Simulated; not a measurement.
# Effective band structure of Nb5W (W on 17 % of the Nb sites, one arrangement), part 2 of 3

Aim: the bands of Nb5W (W on 17 % of the Nb sites, one arrangement) unfolded onto the small cell's zone, to see what the second element does to them. Spin–orbit coupling is left out of the bands unless a step names it.

DFT, PBE, plane-wave PAW, default files, scalar-relativistic (the session's first sound run).

So far: Starting point; Relaxation.

The structure was built from a prototype and need not be the compound's stable phase.

**3. Unfolding onto the small cell**

The supercell folds the bands of 12 small cells together. Projecting each state on the small cell's wave vectors undoes that and gives the initial-state part of what angle-resolved photoemission maps, without matrix elements.

File input.yaml:

```yaml
crystal:
  lattice:
    - [-4.20875, 0.0, 4.20875]
    - [-4.20875, 0.0, -4.20875]
    - [-2.104375, -6.313125, 0.0]
  atoms:
    - { symbol: W, position: [0.3333333333, 0.8333333333, 0.6666666667] }
    - { symbol: Nb, position: [0.1643933184, 0.6643933184, 0.3426020975] }
    - { symbol: Nb, position: [0.0022733482, 0.5022733482, -0.0092687642] }
    - { symbol: Nb, position: [0.3333333333, 0.3333333333, 0.6666666667] }
    - { symbol: Nb, position: [0.166123597, 0.166123597, 0.3357181135] }
    - { symbol: Nb, position: [0.0005430697, 0.0005430697, -0.0023847802] }
    - { symbol: Nb, position: [0.8333333333, 0.8333333333, 0.6666666667] }
    - { symbol: Nb, position: [0.666123597, 0.666123597, 0.3357181135] }
    - { symbol: Nb, position: [0.5005430697, 0.5005430697, -0.0023847802] }
    - { symbol: W, position: [0.8333333333, 0.3333333333, 0.6666666667] }
    - { symbol: Nb, position: [0.6643933184, 0.1643933184, 0.3426020975] }
    - { symbol: Nb, position: [0.5022733482, 0.0022733482, -0.0092687642] }
kpoints:
  mp_grid: { grid: [6, 6, 6] }
scf:
  occupations: { method: fermi_dirac, width: 0.05 }
  n_extra_bands: 14
hamiltonian:
  xc: pbe
  pseudopotentials: { kind: paw }
output:
  forces: true
  stress: true
  efg: { contact_densities: true }
  dos:
    projected: true
    de: 0.05
    e_range: [-30, 12]
    method: { smearing: { sigma: 0.1, scheme: gaussian } }
  eigenstates:
    kpoints:
      - [0.0, 0.0, 0.0]
      - [0.0, 0.0, -0.15]
      - [0.0, 0.0, -0.3]
      - [0.0, 0.0, -0.45]
      - [0.0, 0.0, 0.4]
      - [0.0, 0.0, 0.25]
      # [... 33 more points ...]
      - [-0.25, -0.25, 0.375]
      - [-0.125, -0.125, 0.4375]
    e_range: [-9.0, 4.0]
    unfold: { supercell_matrix: [[2, 0, -2], [0, -2, 0], [-1, 1, -2]] }
```

Run with:

```sh
dft run input.yaml --threads 8 --pin off --max-ram 12288MiB --backend cpu --events-out ev --progress --plain --runs-dir out
```

Numbers of over 12 decimals in the logs are rounded to 6 here.

The program printed:

```text
[...]
Nb, W: output.efg is read without spin–orbit coupling, which moves field gradients at and beside such atoms by some per cent and up to a factor of two; PAW files take it under magnetization.noncollinear and magnetization.spin_orbit
[...]
Crystal: 12 atoms, lattice volume = 223.656 Å³
Basis set: ecut = 420 eV, 4353 PW (Γ), exchange–correlation on 80×80×90 points (8 copies of the dense FFT grid, shifted against one another)
Bands: 93, of which v1, the nominal top of the filled ones, is band 79 counted from 1 (78 counted from 0)
Symmetry: 8 space group operations
[...]
k-points: 68 of 216
[...]
SCF iter   1: F=—  HF=-66288.027249 eV  |F-HF|=—  |Δ(HF+E_count)|=         —  Δρ=3.85e-3  dr2=2.28e-2  ethr=1.77e-3  ⟨swp⟩=6.1  Hψ=24039  notcnv=0  defer=7
[...]
SCF iter   6: F=-66288.027099 eV  HF=-66288.027099 eV  |F-HF|=6.74e-9  |Δ(HF+E_count)|=   2.69e-8  Δρ=3.32e-6  dr2=2.43e-8  ethr=6.33e-11  ⟨swp⟩=6.2  Hψ=21844  notcnv=0
SCF 1 converged in 6 iterations: F = -66288.027099 eV  dr2 = 2.43e-8
[...]
NSCF: frozen V_eff on 41 k-points
SCF converged after 6 iterations
Free energy (F): -66288.027099 eV
[...]
Internal energy: -66287.870824 eV  (E = F + TS)
E sigma→0 (E₀):  -66287.948962 eV
Entropy (-TS):   -0.156275 eV (-13.023 meV/atom)
Fermi energy:    17.598025 eV
[...]
--- Forces (eV/Å), atoms counted from 1 ---
  atom   1  W      0.00000000    -0.00000000     0.00000000
  atom   2  Nb    -0.00026986    -0.03141074    -0.00000000
  atom   3  Nb     0.00026986     0.03141074     0.00000000
  atom   4  Nb     0.00000000     0.00000000     0.00000000
  atom   5  Nb    -0.00033117     0.02845371    -0.00000000
  atom   6  Nb     0.00033117    -0.02845371    -0.00000000
  atom   7  Nb     0.00000000     0.00000000     0.00000000
  atom   8  Nb    -0.00033117     0.02845371    -0.00000000
  atom   9  Nb     0.00033117    -0.02845371    -0.00000000
  atom  10  W      0.00000000    -0.00000000     0.00000000
  atom  11  Nb    -0.00026986    -0.03141074    -0.00000000
  atom  12  Nb     0.00026986     0.03141074     0.00000000
  max |Σ_I F_I| component: 6.94e-18 eV/Å
--- Stress (GPa, compression-positive) ---
       -2.369978      -0.028690      -0.000000
       -0.028690      -3.773640       0.000000
       -0.000000       0.000000      -1.874800
  P = ⅓ Tr σ = -2.6728 GPa (-26.728 kbar)
--- PAW observables at the nuclei: V_zz in 10²¹ V/m², potentials from the cell's mean, atoms counted from 1 ---
  atom   1  W  V_zz =    -2.884646   η = 0.9881   by run symmetry: allowed
            electrostatic potential = -14812.799742 V   contact ρ = 8822135.148708 e/Å³
  atom   2  Nb V_zz =    +1.151479   η = 0.3852   by run symmetry: allowed
            electrostatic potential = -6144.845001 V   contact ρ = 540926.709626 e/Å³
  atom   3  Nb V_zz =    +1.151479   η = 0.3852   by run symmetry: allowed
            electrostatic potential = -6144.845001 V   contact ρ = 540926.709626 e/Å³
  atom   4  Nb V_zz =    +3.331385   η = 0.3730   by run symmetry: allowed
            electrostatic potential = -6144.856675 V   contact ρ = 540927.591025 e/Å³
  atom   5  Nb V_zz =    +1.269860   η = 0.3978   by run symmetry: allowed
            electrostatic potential = -6144.854408 V   contact ρ = 540926.479791 e/Å³
  atom   6  Nb V_zz =    +1.269860   η = 0.3978   by run symmetry: allowed
            electrostatic potential = -6144.854408 V   contact ρ = 540926.479791 e/Å³
  atom   7  Nb V_zz =    +3.331385   η = 0.3730   by run symmetry: allowed
            electrostatic potential = -6144.856675 V   contact ρ = 540927.591025 e/Å³
  atom   8  Nb V_zz =    +1.269860   η = 0.3978   by run symmetry: allowed
            electrostatic potential = -6144.854408 V   contact ρ = 540926.479791 e/Å³
  atom   9  Nb V_zz =    +1.269860   η = 0.3978   by run symmetry: allowed
            electrostatic potential = -6144.854408 V   contact ρ = 540926.479791 e/Å³
  atom  10  W  V_zz =    -2.884646   η = 0.9881   by run symmetry: allowed
            electrostatic potential = -14812.799742 V   contact ρ = 8822135.148708 e/Å³
  atom  11  Nb V_zz =    +1.151479   η = 0.3852   by run symmetry: allowed
            electrostatic potential = -6144.845001 V   contact ρ = 540926.709626 e/Å³
  atom  12  Nb V_zz =    +1.151479   η = 0.3852   by run symmetry: allowed
            electrostatic potential = -6144.845001 V   contact ρ = 540926.709626 e/Å³
--- Band table (eV; the first three rows and the last of 68) ---
  k-point 0: bands = [... 75 lower, 17.4506, 17.5144, 17.5439, 17.5828, 17.6061, 17.8000, 17.8885, 18.0389, ... 10 higher]
  k-point 1: bands = [... 75 lower, 17.4498, 17.5682, 17.6674, 17.6730, 17.6762, 17.8311, 17.8366, 17.9174, ... 10 higher]
  k-point 2: bands = [... 75 lower, 17.3768, 17.5665, 17.6671, 17.8319, 17.8378, 17.9170, 17.9362, 17.9369, ... 10 higher]
  k-point 67: bands = [... 75 lower, 16.5041, 16.5524, 16.5629, 16.8474, 17.0386, 17.0618, 17.1269, 17.4791, ... 10 higher]
```

The job ended after 15 s (8 threads of AMD EPYC 7B13 (Zen 3), shared host; peak memory 1.9 GiB).

This step gave:

```yaml
pressure: -2.673 GPa
zero_of_energy: Fermi level
share_of_occupied_states_in_no_projected_shell: 0.0131 of the occupied states in the window
dos_at_the_fermi_level: 19.15 states/eV/cell
```

A(k,E), total over k along the path and E. Zero: Fermi level.

Ten even steps from '_' (0.00 eV⁻¹) to '@' (3.37 eV⁻¹), each cell a mean:
```
____++==....______::____--====______________::::....____..__
__..++--..________....____..--::____..::....::::::______..__
==**--::::________..--______--##**==**####++..::==__________
@@++__________________..__::::::##@@**..--####++::..__::____
..::..________________::..--..--::..::----..::::..::..______
____::________________..==----..______....____..::::++..____
____..::______________::==::..__________________....==..____
______::..__________..--::______________________..==..::____
________::________::--::--______________________..--::::____
________..::____::--::::__::____________________....::----__
________::--====----::____..__________________....____..--==
______..::----::--..________..__________..::::::________::--
______::....::::..______________________........__________::
____....____________________..__________::__________________
______________________________..______..____________________
____::________________________::______::____________________
__::__________________________..::__::______________________
--..____________________________::--..______________________
____________________________________________________________
____________________________________________________________
____________________________________________________________
____________________________________________________________
```
Columns: k along the path (Å⁻¹) from 0 to 6.70 (not evenly spaced); rows upwards: E (eV) from -8.7 to 1.43.

Peaks of A(k,E) at the labelled points: for each region the eleven nearest the zero at most, each over 6 % of that point's highest, and the highest may be left out; weight and spread sum the levels within three half widths or 0.3 eV, so near peaks share levels. Peaks of the spectral function:

```csv
point,weight on,E (eV),A (1/eV),weight near the peak,rms spread of levels (eV)
Γ,total,-6.68,2.05,0.964,0
Γ,total,-0.02,5.943,2.868,0.026
X,total,-4.16,2.135,0.971,0.01
X,total,-3.46,2.178,0.988,0.012
U,total,-3.2,2.093,0.977,0.03
U,total,-2.38,2.139,0.975,0.009
U,total,0.46,1.803,0.983,0.1
K,total,-3.24,2.104,0.974,0.033
K,total,-2.32,1.88,0.995,0.105
K,total,0.44,2.034,0.968,0.034
K,total,1.36,0.135,0.049,0.204
L,total,-4.44,0.893,0.375,0
L,total,-3.94,1.142,0.494,0
L,total,-3.46,0.377,0.122,0.036
L,total,-0.16,3.278,1.938,0.106
L,total,1.22,1.696,0.99,0.084
W,total,-2.76,2.122,0.981,0.013
W,total,-1.22,3.254,1.944,0.14
```

The DOS has structure finer than the step of the table below, so its rows give means over 2 eV, whole bins alone (the curve runs from -30.0 to 1.23 eV). Peaks (eV: height): total -2.8: 18.4, -2.0: 17.4, -0.5: 20.1, 0.3: 20.4; Nb 4d -2.0: 13.0, -1.1: 13.1, -0.5: 14.8, 0.3: 15.2; W 5d -2.8: 3.62, -2.0: 3.49, -0.5: 2.95, 0.0: 3.18; Nb 5s -5.8: 1.10, -4.4: 1.82, -3.6: 3.36, -0.1: 1.34; Nb 5p* -4.4: 0.151, -2.0: 0.427, 0.1: 0.729, 0.8: 0.806.

* holds the states left over by the projection beside any projected weight of its own, shared among the starred shells. The DOS by E, zero at the Fermi level; means over each step; values in states/eV/cell:

```csv
E (eV),total,Nb 4d,W 5d,Nb 5s,Nb 5p*,W 6s,W 6p*
-8,0,0,0,0,0,0,0
-6,0.839,0.0523,0.00482,0.576,0.0196,0.184,0.00215
-4,7.82,4.33,1.06,1.85,0.119,0.436,0.0196
-2,13.9,10.4,2.47,0.656,0.286,0.0652,0.0521
0,16.6,12.2,2.53,0.930,0.633,0.154,0.120
```

This run's widths, added to any smearing of the DOS itself: Gaussian 0.15 eV, Lorentzian 0.1 eV plus 0.03 an eV of depth. The intensity by binding energy, zero at the Fermi level; values in % of the maximum within 13 eV:

```csv
binding energy (eV),21.2 eV,40.8 eV,100 eV,1486.7 eV,5414.7 eV
-1,1.50,1.51,1.48,1.53,1.52
0,50.7,50.9,49.6,51.4,50.8
1,88.7,88.6,81.3,88.1,83.2
2,84.5,85.5,85.9,85.9,84.4
3,83.2,84.8,94.2,88.3,95.4
4,23.6,24.0,30.0,27.1,35.0
5,3.58,3.68,8.41,6.30,14.0
6,1.02,1.11,4.18,2.63,6.99
7,0.446,0.458,0.765,0.613,1.05
8,0.281,0.285,0.371,0.331,0.454
9,0.196,0.199,0.244,0.223,0.288
10,0.146,0.148,0.176,0.163,0.203
11,0.113,0.114,0.134,0.125,0.153
12,-,0.0912,0.106,0.0992,0.119
13,-,0.0745,0.0856,0.0807,0.0961
14,-,0.0621,0.0708,0.0670,0.0792
15,-,0.0525,0.0596,0.0565,0.0664
16,-,0.0450,0.0509,0.0484,0.0565
17,-,0.0391,0.0440,0.0419,0.0487
18,-,0.0342,0.0384,0.0366,0.0425
19,-,0.0302,0.0338,0.0323,0.0373
20,-,0.0269,0.0300,0.0287,0.0331
21,-,0.0240,0.0268,0.0257,0.0295
22,-,0.0217,0.0241,0.0231,0.0265
23,-,0.0196,0.0218,0.0209,0.0239
24,-,0.0178,0.0198,0.0190,0.0217
25,-,0.0163,0.0181,0.0173,0.0198
26,-,0.0149,0.0166,0.0159,0.0181
27,-,0.0138,0.0152,0.0146,0.0167
28,-,0.0127,0.0141,0.0135,0.0154
29,-,0.0118,0.0130,0.0125,0.0143
```

Maxima picked by a test of local sharpness, so broad peaks and shoulders can be missing; peaks within 0.45 eV of a curve's cut are left out. Valence peaks, by row:

```csv
photon energy (eV),binding energy (eV),height (% of the maximum within 13 eV),main shell,its share (%)
21.2,2.8,89.6,Nb 4d,77.96
21.2,1.95,87.7,Nb 4d,79.52
21.2,1.05,89.25,Nb 4d,83.22
21.2,0.45,100,Nb 4d,82.74
40.8,2.8,91.4,Nb 4d,71.15
40.8,1.95,88.76,Nb 4d,73.15
40.8,1,89.11,Nb 4d,77.37
40.8,0.5,100,Nb 4d,76.7
100,2.8,100,W 5d,72.89
100,1.95,88.81,W 5d,74.66
100,0.95,81.89,W 5d,68.37
100,0.5,93.91,W 5d,68.55
1487,2.8,94.41,Nb 4d,58.77
1487,1.95,89.12,Nb 4d,62.16
1487,1,88.54,Nb 4d,66.43
1487,0.5,100,Nb 4d,65.44
5415,4.35,28.95,Nb 5s,32.75
5415,2.8,100,W 5d,63.84
5415,1.95,87.24,W 5d,66.57
5415,0.95,83.88,W 5d,58.46
5415,0.5,96.3,W 5d,58.54
```

Shapes are the site's partial DOS without matrix elements, which overweights lines from ligand s bands. Intensity against emission energy less the core level's binding energy, zero at the Fermi level; read off at these points; values in % of the unpolarised maximum:

```csv
emission energy less the core level's binding energy (eV),W L-beta5,Nb L-beta2
-29.0,1.02,0.203
-28.0,1.10,0.219
-27.0,1.19,0.237
-26.0,1.29,0.258
-25.0,1.41,0.280
-24.0,1.54,0.307
-23.0,1.69,0.337
-22.0,1.86,0.371
-21.0,2.06,0.412
-20.0,2.29,0.459
-19.0,2.57,0.515
-18.0,2.89,0.582
-17.0,3.29,0.663
-16.0,3.77,0.762
-15.0,4.36,0.886
-14.0,5.10,1.04
-13.0,6.04,1.25
-12.0,7.27,1.51
-11.0,8.91,1.88
-10.0,11.1,2.41
-9.0,14.3,3.20
-8.0,19.0,4.47
-7.0,26.0,6.76
-6.0,36.9,11.5
-5.0,53.1,23.4
-4.0,74.0,51.3
-3.0,92.6,86.1
-2.0,100.0,98.8
-1.5,98.4,100.0
-1.0,93.5,98.0
0.0,76.0,66.1
1.0,55.0,26.1
```

Shapes are the site's partial DOS without matrix elements, which overweights lines from ligand s bands. Emission peaks, by row:

```csv
line,energy (eV),height (%)
W L-beta5,-2,100
Nb L-beta2,-1.5,100
```

The spectra weight each projected shell by its atomic cross section (Dirac–Hartree–Slater) and angular factor, for linear light with the analyser at 30° from the polarisation. Broadening, on top of any smearing of the DOS itself: a Gaussian of 0.15 eV and a Lorentzian of 0.1 eV plus 0.03 times the binding energy (full widths), Fermi edge at 300 K. Curves are cut 10 eV under the photon energy, above any shell that the free atom's threshold puts out of reach, or at the lower edge of the window: 11.2 eV at 21.2 eV, 30 eV at 40.8 eV, 30 eV at 100 eV, 30 eV at 1486.7 eV and 30 eV at 5414.7 eV. A star in tables and legends marks shells that hold the states left over by the projection (1.3 % of the filled ones), a stand-in for orbitals that the files don't project on. Dipole terms alone, which is rough above 3 keV; no background, satellites or final-state effects.

Share of each shell in the spectrum's area (%), by photon energy:

```csv
shell,21.2 eV,40.8 eV,100 eV,1486.7 eV,5414.7 eV
W 6s,0.0,0.0,1.2,1.1,4.6
W 5d,19.1,25.1,67.0,33.1,55.5
Nb 5s,0.1,0.4,9.5,4.2,13.3
Nb 4d,80.7,74.4,22.1,61.3,26.0
```

States with weight above 0.08 nearest the zero at Γ of the zone, within the window kept, -6.7 to 1.4 eV (levels that the program groups as degenerate share a row):

```csv
E (eV),"weight, total"
-6.68,0.96
-0.05,0.90
-0.01,0.98
0.01,0.99
```

States with weight above 0.08 nearest the zero at X of the zone, within the window kept, -6.7 to 1.4 eV (levels that the program groups as degenerate share a row):

```csv
E (eV),"weight, total"
-4.19,0.24
-4.17,0.73
-3.46,0.98
```

States with weight above 0.08 nearest the zero at U of the zone, within the window kept, -6.7 to 1.4 eV (levels that the program groups as degenerate share a row):

```csv
E (eV),"weight, total"
-3.24,0.19
-3.20,0.77
-2.38,0.97
0.21,0.18
0.47,0.78
```

States with weight above 0.08 nearest the zero at K of the zone, within the window kept, -6.7 to 1.4 eV (levels that the program groups as degenerate share a row):

```csv
E (eV),"weight, total"
-3.23,0.96
-2.58,0.18
-2.31,0.82
0.43,0.94
```

The largest force component on a free atom is 0.031 eV/Å, a little over the usual target of 0.03 eV/Å. At the Fermi level the DOS is 19.15 states/eV a cell, and on the broadened curves Nb 4d holds 72 % of the total there.

(Part 2 of 3 ends here.)

[Logs are printed without paths, hosts, clocks, repeated set-up lines and the standing remarks that a program may print on its own settings, such as how far it seeks lower states.]

[Hosts, paths, dates, database ids (printed as entryN), source tags and the programs' standing remarks are cut or masked in the printed files.]

[Maps of the electrostatic potential energy from the program leave out the sawtooth potential of an applied field or a dipole correction, so their vacuum need not be flat; work functions include it.]
